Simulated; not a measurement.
**How TiCo (Pm-3m) expands on warming**

How much does TiCo expand with temperature? The starting cell is a computed one from a database.

Calculated with an electronic-structure code; DFT PBEsol, scalar-relativistic, plane waves, PAW, in the first sound run; inputs show where later runs differ.

**1. Set-up**

Symmetry: Pm-3m, No. 221, cubic system. Conventional cell: a = 2.986 Å, b = 2.986 Å, c = 2.986 Å, α = 90.00°, β = 90.00°, γ = 90.00°. Nearest to Ti lie 8 Co at 2.59 Å. Nearest to Co lie 8 Ti at 2.59 Å. Farther neighbours are not listed.

**2. A first coarse run**

Before spending time, one coarse run tells the gap and the pressure of the starting cell.

input.yaml reads:

```yaml
crystal:
  lattice:
    - [2.98611099, 0.0, 0.0]
    - [0.0, 2.98611099, 0.0]
    - [0.0, 0.0, 2.98611099]
  atoms:
    - { symbol: Ti, position: [0.0, 0.0, 0.0], spin: -1.0 }
    - { symbol: Co, position: [0.5, 0.5, 0.5], spin: 3.0 }
kpoints:
  mp_grid: { grid: [6, 6, 6] }
hamiltonian:
  xc: pbesol
scf:
  occupations: { method: gaussian, width: 0.1 }
  lower_state_search: "off"
output:
  forces: true
  stress: true
  eigenvalues: true
  populations: true
magnetization:
  spin_polarized: true
```

Started as:

```sh
> dft run input.yaml --threads 8 --pin off --max-ram 16384MiB --backend cpu --events-out ev --progress --plain --runs-dir out
```

Numbers of over 12 decimals in the logs are rounded to 6 here.

Log:

```text
Engine: dft, aarch64-unknown-linux-gnu
Pseudopotentials: kind: paw
Pseudopotential: Ti, paw, valence charge 12, recommended cutoff 420 eV (normal), Ti.paw
Pseudopotential: Co, paw, valence charge 17, recommended cutoff 420 eV (normal), Co.paw
Functional definition: PBEsol
  exchange = pbesol_x
  correlation = pbesol_c
Crystal: 2 atoms, lattice volume = 26.627 Å³
Basis set: ecut = 420 eV, 485 PW (Γ), exchange–correlation on 40×40×40 points (8 copies of the dense FFT grid, shifted against one another)
Bands: 21, of which v1, the nominal top of the filled ones, is band 15 counted from 1 (14 counted from 0)
Symmetry: 48 space group operations
Space group: Pm-3m (ITA 221), of the structure as read, at distance tolerance 3.0e-5 Å
Magnetic group: BNS 221.92 (UNI 1594), of the structure as read, at distance tolerance 3.0e-5 Å
k-points: 20 of 216
Non-local potential: Ti, projectors of the file, l = 0: 3, l = 1: 2, l = 2: 3, l = 3: 1
Non-local potential: Co, projectors of the file, l = 0: 3, l = 1: 2, l = 2: 3, l = 3: 1
PAW form: soft (Blöchl's): semilocal exchange-correlation on the pseudo side does not see the compensation charge
PAW frozen core: Ti, regenerated for the run's functional, and the local potential with it (the file was generated under x = pbe(κ = 0.804, μ = 0.219515), c = pbe(β = 0.066725))
PAW frozen core: Co, regenerated for the run's functional, and the local potential with it (the file was generated under x = pbe(κ = 0.804, μ = 0.219515), c = pbe(β = 0.066725))
PAW one-centre angular grid: Ti, 590 points (default); XC on 64 Gauss nodes
PAW one-centre angular grid: Co, 590 points (default); XC on 64 Gauss nodes
Initial density: superposition of atomic densities (chi_scale 0.1, normalization cell)
Starting moments: Σ|m| = 4 μB on 2 of 2 sites
Initial wavefunctions: pseudopotential atomic-orbital guess
Functional: x = pbesol(κ = 0.804, μ = 0.123457), c = pbesol(β = 0.046)
SCF iter   1: F=—  HF=-7567.721765 eV  |F-HF|=—  |Δ(HF+E_count)|=         —  Δρ=1.83e-1 (↑9.45e-2 ↓1.83e-1)  dr2=5.14e0  dr2_m=4.32e0  M=0.873 μB ∫|m|=1.703 μB  β_m=0.30  ethr=3.10e-3  ⟨swp⟩=3.9  Hψ=3101  notcnv=0
preconditioner: auto → none  [insulator: Δε(μ)=0.106 eV  Ē_g=6.880 eV  σ=0.100 eV  W_gap=0.55  n_scr=6 (ndim 8)  ℏωp=25.9 eV  f_vac=0.000  D(μ)=1.43/eV (n_scr^D=18)  ε∞_Penn≈15.2]
SCF iter   2: F=—  HF=-7570.197509 eV  |F-HF|=—  |Δ(HF+E_count)|=    2.48e0  Δρ=2.65e-1 (↑2.65e-1 ↓2.41e-1)  dr2=6.14e1  dr2_m=1.20e-1  M=1.223 μB ∫|m|=3.179 μB  β_m=0.30  ethr=3.10e-3  ⟨swp⟩=2.8  Hψ=1890  notcnv=0  defer=49
SCF iter   3: F=—  HF=-7567.561133 eV  |F-HF|=—  |Δ(HF+E_count)|=    2.64e0  Δρ=1.52e-1 (↑4.82e-2 ↓1.52e-1)  dr2=3.40e0  dr2_m=2.38e0  M=0.751 μB ∫|m|=1.628 μB  β_m=0.30  ethr=3.10e-3  ⟨swp⟩=2.7  Hψ=1886  notcnv=0  defer=45
SCF iter   4: F=—  HF=-7567.478342 eV  |F-HF|=—  |Δ(HF+E_count)|=   8.28e-2  Δρ=5.67e-2 (↑5.01e-2 ↓5.67e-2)  dr2=4.58e-2  dr2_m=6.81e-1  M=0.898 μB ∫|m|=1.838 μB  β_m=0.30  ethr=3.10e-3  ⟨swp⟩=2.0  Hψ=1343  notcnv=0  defer=49
SCF iter   5: F=—  HF=-7567.574193 eV  |F-HF|=—  |Δ(HF+E_count)|=   9.59e-2  Δρ=5.11e-2 (↑5.11e-2 ↓2.40e-2)  dr2=3.70e-1  dr2_m=3.24e-1  M=0.883 μB ∫|m|=1.865 μB  β_m=0.30  ethr=1.58e-4  ⟨swp⟩=2.2  Hψ=1444  notcnv=0  defer=49
SCF iter   6: F=—  HF=-7567.580028 eV  |F-HF|=—  |Δ(HF+E_count)|=   5.84e-3  Δρ=5.17e-2 (↑2.95e-2 ↓5.17e-2)  dr2=1.38e-1  dr2_m=4.01e-1  M=0.826 μB ∫|m|=1.626 μB  β_m=0.30  ethr=1.58e-4  ⟨swp⟩=2.3  Hψ=1513  notcnv=0  defer=48
SCF iter   7: F=—  HF=-7567.603030 eV  |F-HF|=—  |Δ(HF+E_count)|=   2.30e-2  Δρ=3.44e-2 (↑2.77e-2 ↓3.44e-2)  dr2=1.34e-2  dr2_m=2.35e-1  M=0.833 μB ∫|m|=1.577 μB  β_m=0.30  ethr=1.58e-4  ⟨swp⟩=1.5  Hψ=1035  notcnv=0  defer=48
Mixer restart at iter 7: flushing history
spin-set hold released at iteration 7 (site moments contracting): the magnetisation degrees of freedom join the quasi-Newton model from the next iteration; the mixer history was flushed
SCF iter   8: F=—  HF=-7567.629238 eV  |F-HF|=—  |Δ(HF+E_count)|=   2.62e-2  Δρ=3.40e-2 (↑3.40e-2 ↓9.43e-3)  dr2=1.51e-1  dr2_m=1.12e-1  M=0.864 μB ∫|m|=1.573 μB  β_m=0.48  ethr=4.61e-5  ⟨swp⟩=2.2  Hψ=1315  notcnv=0  defer=46
SCF iter   9: F=—  HF=-7567.987999 eV  |F-HF|=—  |Δ(HF+E_count)|=   3.59e-1  Δρ=1.48e-1 (↑2.73e-2 ↓1.48e-1)  dr2=6.70e0  dr2_m=1.03e0  M=0.307 μB ∫|m|=1.011 μB  β_m=0.03  ethr=4.61e-5  ⟨swp⟩=2.8  Hψ=1861  notcnv=0  defer=45  recentre
[...]
SCF iter  17: F=—  HF=-7567.688367 eV  |F-HF|=—  |Δ(HF+E_count)|=   2.90e-3  Δρ=5.28e-3 (↑1.54e-3 ↓5.28e-3)  dr2=6.10e-3  dr2_m=1.85e-3  M=0.352 μB ∫|m|=0.625 μB  β_m=0.96  ethr=2.64e-6  ⟨swp⟩=2.0  Hψ=1226  notcnv=0  defer=46
SCF iter  18: F=—  HF=-7567.689484 eV  |F-HF|=—  |Δ(HF+E_count)|=   1.12e-3  Δρ=1.13e-3 (↑1.13e-3 ↓1.10e-3)  dr2=1.02e-3  dr2_m=1.02e-4  M=0.263 μB ∫|m|=0.512 μB  β_m=0.96  ethr=2.64e-6  ⟨swp⟩=2.5  Hψ=1508  notcnv=0  defer=46
SCF iter  19: F=—  HF=-7567.689419 eV  |F-HF|=—  |Δ(HF+E_count)|=   6.48e-5  Δρ=1.24e-3 (↑3.22e-4 ↓1.24e-3)  dr2=4.66e-4  dr2_m=8.04e-5  M=0.279 μB ∫|m|=0.525 μB  β_m=0.95  ethr=2.64e-6  ⟨swp⟩=1.8  Hψ=994  notcnv=0  defer=46
SCF iter  20: F=—  HF=-7567.689441 eV  |F-HF|=—  |Δ(HF+E_count)|=   2.15e-5  Δρ=5.25e-4 (↑1.39e-4 ↓5.25e-4)  dr2=3.73e-5  dr2_m=2.49e-5  M=0.271 μB ∫|m|=0.512 μB  β_m=0.98  ethr=1.61e-6  ⟨swp⟩=1.1  Hψ=808  notcnv=0  defer=46
SCF iter  21: F=—  HF=-7567.689468 eV  |F-HF|=—  |Δ(HF+E_count)|=   2.70e-5  Δρ=2.16e-4 (↑2.16e-4 ↓1.08e-4)  dr2=1.93e-5  dr2_m=3.53e-6  M=0.263 μB ∫|m|=0.499 μB  β_m=0.67  ethr=1.28e-7  ⟨swp⟩=2.2  Hψ=1111  notcnv=0  defer=46
SCF iter  22: F=—  HF=-7567.689472 eV  |F-HF|=—  |Δ(HF+E_count)|=   3.90e-6  Δρ=1.77e-4 (↑1.77e-4 ↓4.52e-5)  dr2=9.36e-6  dr2_m=2.16e-6  M=0.260 μB ∫|m|=0.493 μB  β_m=0.56  ethr=6.66e-8  ⟨swp⟩=1.6  Hψ=920  notcnv=0  defer=46
SCF iter  23: F=—  HF=-7567.689477 eV  |F-HF|=—  |Δ(HF+E_count)|=   5.04e-6  Δρ=7.91e-5 (↑7.91e-5 ↓2.36e-5)  dr2=1.05e-6  dr2_m=5.97e-7  M=0.255 μB ∫|m|=0.483 μB  β_m=0.74  ethr=3.23e-8  ⟨swp⟩=2.0  Hψ=1053  notcnv=0  defer=46
iter 24 did not close the SCF: its close was put off for a magnetic moment that had not settled (scf_convergence_deferred on its scf_iter line)
SCF iter  24: F=-7567.689478 eV  HF=-7567.689478 eV  |F-HF|=6.60e-8  |Δ(HF+E_count)|=   1.45e-6  Δρ=2.11e-5 (↑2.11e-5 ↓4.84e-6)  dr2=8.14e-8  dr2_m=3.82e-8  M=0.251 μB ∫|m|=0.477 μB  β_m=0.83  ethr=3.45e-10  ⟨swp⟩=7.8  Hψ=4055  notcnv=0
SCF iter  25: F=-7567.689478 eV  HF=-7567.689478 eV  |F-HF|=1.62e-9  |Δ(HF+E_count)|=   9.67e-8  Δρ=1.83e-6 (↑1.83e-6 ↓1.13e-6)  dr2=1.81e-9  dr2_m=6.37e-11  M=0.250 μB ∫|m|=0.475 μB  ethr=2.81e-10  ⟨swp⟩=3.1  Hψ=3216  notcnv=0
SCF 1 converged in 25 iterations: F = -7567.689478 eV  dr2 = 1.81e-9
  greatest PAW one-centre occupation: 1.000 electrons in one spin orbital (limit 2), on the Co atom at site 1 (counted from 0), in its partial waves of l = 1
SCF converged after 25 iterations
Magnetization: 0.2499 μB (14.6250 up, 14.3750 down)
Absolute magnetization: 0.4747 μB (∫|ρ↑−ρ↓|, with the PAW one-centre terms)
Spin contamination: 0.0253 ħ² per cell (⟨S²⟩ above its minimum at these occupations)
Per-site moments (μB) at R_I (Å): [(-0.067559, 1.066745), (0.361197, 1.066745)]
Free energy (F): -7567.689478 eV
Harris-Foulkes:  -7567.689478 eV  (|F-HF|=1.62e-9)
Internal energy: -7567.677180 eV  (E = F + TS)
E sigma→0 (E₀):  -7567.683329 eV
Entropy (-TS):   -0.012298 eV (-6.149 meV/atom)
Fermi energy:    16.443275 eV
--- Per-component energies (eV) ---
  E_band       = -405.215708
  E_kinetic    = 729.075507
  E_local      = -3885.517161  (includes V_loc(G=0)·N_el)
  E_nonlocal   = 463.027163
  E_hartree    = 1637.083388
  E_xc         = -255.434121
  E_vxc        = -327.321672  (∫ρ·V_xc dr)
  E_paw        = -2505.190474  (= ΣΔE_a)
  E_vpaw       = -658.648961  (= ΣTr[D̂ρ^β])
  E_aug_tail   = 0.000154  (compensation charges beyond the density's cutoff)
  E_ewald      = -3751.049440
  E_core_change = 0.327804  (= ΣΔE_core)
  E_smearing   = -0.012298  (= −TS)
  E_closure    = 0.000000  (closes the sum)
  Σ components = -7567.689478   (vs F -7567.689478, Δ=0.00e0)
--- Forces (eV/Å), atoms counted from 1 ---
  atom   1  Ti    -0.00000000    -0.00000000     0.00000000
  atom   2  Co     0.00000000    -0.00000000     0.00000000
  max |Σ_I F_I| component: 8.95e-29 eV/Å
--- Stress (GPa, compression-positive) ---
       -9.105326       0.000000       0.000000
        0.000000      -9.105326       0.000000
        0.000000       0.000000      -9.105326
  P = ⅓ Tr σ = -9.1053 GPa (-91.053 kbar)
--- Band table (eV; the first three rows and the last of 40) ---
  k-point 0 ↑: bands = [... 11 lower, 14.9040, 14.9040, 14.9040, 17.1569, 17.1569, 19.1960, 19.1960, 19.1960, ... 2 higher]
  k-point 1 ↑: bands = [... 11 lower, 14.8695, 14.8695, 14.9960, 16.8925, 17.2350, 18.5477, 18.5477, 19.0827, ... 2 higher]
  k-point 2 ↑: bands = [... 11 lower, 14.8225, 14.8225, 15.1971, 16.2190, 16.9902, 17.5492, 17.5492, 18.8386, ... 2 higher]
  k-point 19 ↓: bands = [... 11 lower, 14.3298, 14.3298, 14.3298, 16.1546, 16.1546, 19.5568, 19.5568, 23.5155, ... 2 higher]
--- Löwdin populations: 2 sites ---
  site symbol       q [e]    m [muB]
     0     Ti     11.7937    -0.0983
     1     Co     16.8483     0.3664
  spilling = 0.012346 (of n_electrons = 29.000000)
```

It took 0.71 s on 8 threads of Arm Neoverse V2, shared host; peak memory 0.32 GiB.

In the SCF lines HF is the Harris–Foulkes energy and dr2 the Hartree energy of the density residual, in eV; the loop may stop once dr2 is under the threshold and the program's other checks hold. Hψ counts applications of the Hamiltonian.

This step gave:

| Quantity | Value |
| --- | --- |
| magnetization | 0.2499 μB |
| absolute magnetization | 0.4747 μB |
| site moments | -0.06756, 0.3612 μB |
| pressure | -9.105 GPa |
| volume per atom | 13.31 Å³/atom |
| gap on the k-mesh | 0 eV |

Site moment by atom:

```csv
atom,site moment (μB)
Ti1,-0.068
Co2,0.361
```

The start is under -9.1 GPa at this level and looks like a metal on this mesh.

**3. A loose first relaxation**

The start is far from rest, so a relaxation with loose thresholds first brings it near the minimum.

input.yaml, the sections that differ from step 2:

```yaml
crystal:
  lattice:
    - [2.98611099, 0.0, 0.0]
    - [0.0, 2.98611099, 0.0]
    - [0.0, 0.0, 2.98611099]
  atoms:
    - { symbol: Ti, position: [0.0, 0.0, 0.0] }
    - { symbol: Co, position: [0.5, 0.5, 0.5], spin: 0.4 }
relax:
  adjacent_minimum: "off"
  f_tol: 0.05
  max_steps: 80
  cell: { stress_tol: 0.5 }
# kpoints, hamiltonian, scf, output, magnetization: as in step 2
```

Log:

```text
[...]
Crystal: 2 atoms, lattice volume = 26.627 Å³
Basis set: ecut = 420 eV, 485 PW (Γ), exchange–correlation on 40×40×40 points (8 copies of the dense FFT grid, shifted against one another)
Bands: 19, of which v1, the nominal top of the filled ones, is band 15 counted from 1 (14 counted from 0)
Symmetry: 48 space group operations
[...]
k-points: 20 of 216
[...]
Starting moments: Σ|m| = 0.4 μB on 1 of 2 sites
[...]
SCF iter   1: F=—  HF=-7569.052875 eV  |F-HF|=—  |Δ(HF+E_count)|=         —  Δρ=1.13e-1 (↑7.84e-2 ↓1.13e-1)  dr2=1.18e1  dr2_m=1.32e-1  M=0.047 μB ∫|m|=0.164 μB  β_m=0.30  ethr=3.10e-3  ⟨swp⟩=3.6  Hψ=2900  notcnv=0
[...]
SCF iter  22: F=—  HF=-7567.689144 eV  |F-HF|=—  |Δ(HF+E_count)|=   1.34e-5  Δρ=4.11e-4 (↑1.23e-4 ↓4.11e-4)  dr2=2.53e-5  dr2_m=1.65e-5  M=0.182 μB ∫|m|=0.340 μB  β_m=0.30  ethr=9.77e-9  ⟨swp⟩=2.0  Hψ=947  notcnv=0  defer=13
[...]
spin-set hold released at iteration 22 (site moments' squared step at or under half its running peak, from the soft ceiling on): the magnetisation degrees of freedom join the quasi-Newton model from the next iteration; the mixer history was flushed
SCF iter  23: F=—  HF=-7567.689191 eV  |F-HF|=—  |Δ(HF+E_count)|=   4.73e-5  Δρ=9.56e-4 (↑9.56e-4 ↓5.32e-4)  dr2=5.23e-4  dr2_m=1.13e-5  M=0.181 μB ∫|m|=0.341 μB  β_m=0.22  ethr=9.77e-9  ⟨swp⟩=2.1  Hψ=1328  notcnv=0  defer=13  recentre
[...]
SCF iter  36: F=-7567.689478 eV  HF=-7567.689478 eV  |F-HF|=1.78e-8  |Δ(HF+E_count)|=   2.56e-9  Δρ=5.43e-6 (↑4.70e-6 ↓5.43e-6)  dr2=1.82e-8  dr2_m=2.37e-10  M=0.250 μB ∫|m|=0.475 μB  ethr=3.18e-10  ⟨swp⟩=2.2  Hψ=2043  notcnv=0
SCF 1 converged in 36 iterations: F = -7567.689478 eV  dr2 = 1.82e-8
[...]
relax step   1: F+E_penalty+E_count = -7567.68947839 eV  Δ(F+E_penalty+E_count) = +0.000e0 eV  max|allowed force component| = 9.867e-29 eV/Å  Δτ_max = 0.0000 Å  P = -9.106 GPa  Ω = 26.627 Å³  (36 SCF iters, dr2 threshold 1.00e-7 eV, accepted)
Crystal: 2 atoms, lattice volume = 25.251 Å³
[...]
Starting moments: Σ|m| = 0.4 μB on 1 of 2 sites; this step starts from the density that it was given
[...]
iter 1 solved again at ethr=8.80e-5 eV; its pass at ethr=3.10e-3 eV (dr2=2.55e-2 eV) is discarded
[...]
SCF iter  15: F=-7567.730387 eV  HF=-7567.730387 eV  |F-HF|=5.46e-12  |Δ(HF+E_count)|=  1.27e-11  Δρ=1.47e-7 (↑1.47e-7 ↓7.47e-8)  dr2=5.05e-12  dr2_m=1.18e-12  M=0.183 μB ∫|m|=0.312 μB  ethr=1.00e-12  ⟨swp⟩=1.0  Hψ=1669  notcnv=0
SCF 2 converged in 15 iterations: F = -7567.730387 eV  dr2 = 5.05e-12
relax step   2: F+E_penalty+E_count = -7567.73038749 eV  Δ(F+E_penalty+E_count) = -4.091e-2 eV  max|allowed force component| = 1.160e-29 eV/Å  Δτ_max = 0.0000 Å  P = +0.209 GPa  Ω = 25.251 Å³  energy of the carried Pulay correction = +7.434e-4 eV  (15 SCF iters, dr2 threshold 2.00e-7 eV, accepted)
[...]
SCF iter   9: F=-7567.729823 eV  HF=-7567.729823 eV  |F-HF|=9.91e-11  |Δ(HF+E_count)|=  5.26e-10  Δρ=4.08e-7 (↑4.08e-7 ↓2.25e-7)  dr2=1.08e-10  dr2_m=2.33e-12  M=0.183 μB ∫|m|=0.311 μB  ethr=6.90e-12  ⟨swp⟩=2.4  Hψ=2386  notcnv=0
SCF 3 converged in 9 iterations: F = -7567.729823 eV  dr2 = 1.08e-10
relax step   3: F+E_penalty+E_count = -7567.72982282 eV  Δ(F+E_penalty+E_count) = +5.647e-4 eV  max|allowed force component| = 1.180e-29 eV/Å  Δτ_max = 0.0000 Å  P = +0.180 GPa  Ω = 25.251 Å³  stress off target by 1.80e-1 GPa  SCF on the basis re-selected at this cell (its energy is not comparable with the rows above)  (9 SCF iters)
basis re-selected at this cell: Δ(F+E_penalty+E_count) = +5.647e-4 eV, ΔP = -0.029 GPa vs the last step (what re-selecting the basis moved, of the pressure what is left beyond the Pulay correction that the steps carried, after the strain that the cell walked since its last selection, with what the two solves' SCF thresholds leave and, on support functions, any second-order correction that the steps lacked; it is no m [...]
SCF converged after 9 iterations
Magnetization: 0.1828 μB (14.5914 up, 14.4086 down)
Absolute magnetization: 0.3112 μB (∫|ρ↑−ρ↓|, with the PAW one-centre terms)
[...]
Per-site moments (μB) at R_I (Å): [(-0.037059, 1.048042), (0.246102, 1.048042)]
Free energy (F): -7567.729823 eV
[...]
Internal energy: -7567.719339 eV  (E = F + TS)
E sigma→0 (E₀):  -7567.724581 eV
Entropy (-TS):   -0.010483 eV (-5.242 meV/atom)
Fermi energy:    17.481622 eV
[...]
--- Stress (GPa, compression-positive) ---
        0.179839       0.000000       0.000000
        0.000000       0.179839      -0.000000
        0.000000      -0.000000       0.179839
  P = ⅓ Tr σ = 0.1798 GPa (1.798 kbar)
--- Band table (eV; the first three rows and the last of 40) ---
  k-point 0 ↑: bands = [... 11 lower, 15.9099, 15.9099, 15.9099, 18.2924, 18.2924, 20.4499, 20.4499, 20.4499]
  k-point 1 ↑: bands = [... 11 lower, 15.8745, 15.8745, 16.0106, 17.9963, 18.3849, 19.7446, 19.7446, 20.3236]
  k-point 2 ↑: bands = [... 11 lower, 15.8302, 15.8302, 16.2318, 17.2394, 18.1782, 18.6618, 18.6618, 20.0510]
  k-point 19 ↓: bands = [... 11 lower, 15.2485, 15.2485, 15.2485, 17.1178, 17.1178, 20.8612, 20.8612, 25.0149]
--- Relaxed structure (2 steps of the walk, 2 accepted, 1 SCFs on fresh bases) ---
  F+E_penalty+E_count = -7567.72982282 eV   max|allowed force component| = 1.180e-29 eV/Å   (the final SCF, on the basis selected at the relaxed cell)
  cell:  # Å, volume = 25.2506 Å³
    - [2.933756, 0, 0]
    - [0, 2.933756, 0]
    - [0, 0, 2.933756]
  atoms:
    - { symbol: Ti, position: [0, 0, 0] }
    - { symbol: Co, position: [0.5, 0.5, 0.5] }
--- Löwdin populations: 2 sites ---
  site symbol       q [e]    m [muB]
     0     Ti     11.8124    -0.0547
     1     Co     16.8418     0.2492
  spilling = 0.011924 (of n_electrons = 29.000000)
```

It took 1.5 s on 8 threads; peak memory 0.34 GiB; 7.9 s of CPU time.

The steps of the relaxation:

```csv
step,energy less that of the first step (eV),largest force component (eV/Å),pressure (GPa),volume (Å³)
1,0.0000,0.0000,-9.11,26.63
2,-0.0409,0.0000,0.21,25.25
3*,-0.0403,0.0000,0.18,25.25
```

Relaxation steps marked * repeat the geometry before them on a plane-wave basis chosen anew for their cell, so energy and pressure can jump there.

Forces are held to the 48 operations that the run works with; a distortion that breaks them can't arise in this run.

```csv
"conventional cell, symmetrised",before,after,change
a (Å),2.986,2.934,-1.8 %
b (Å),2.986,2.934,-1.8 %
c (Å),2.986,2.934,-1.8 %
volume (Å³/atom),13.31,12.63,-5.2 %
```

The relaxed structure:

```xyz
2
Lattice="2.9338 0.0000 0.0000 0.0000 2.9338 0.0000 0.0000 0.0000 2.9338" Properties=species:S:1:pos:R:3 pbc="T T T"
Ti    0.0000    0.0000    0.0000
Co    1.4669    1.4669    1.4669
```

Numbers from this step:

```yaml
magnetization: 0.1828 μB
absolute_magnetization: 0.3112 μB
site_moments: -0.03706, 0.2461 μB
pressure: 0.1798 GPa
volume_per_atom: 12.63 Å³/atom
```

Site moment by atom:

```csv
atom,site moment (μB)
Ti1,-0.037
Co2,0.246
```

The relaxation ends with a pressure of 0.18 GPa.

(Part 1 of 4 ends here.)

[Logs are printed without paths, hosts, clocks, repeated set-up lines and the standing remarks that a program may print on its own settings, such as how far it seeks lower states.]

[Hosts, paths, dates, database ids (printed as entryN), source tags and the programs' standing remarks are cut or masked in the printed files.]

[A step with changed settings may run another functional than the one named; its input shows which.]
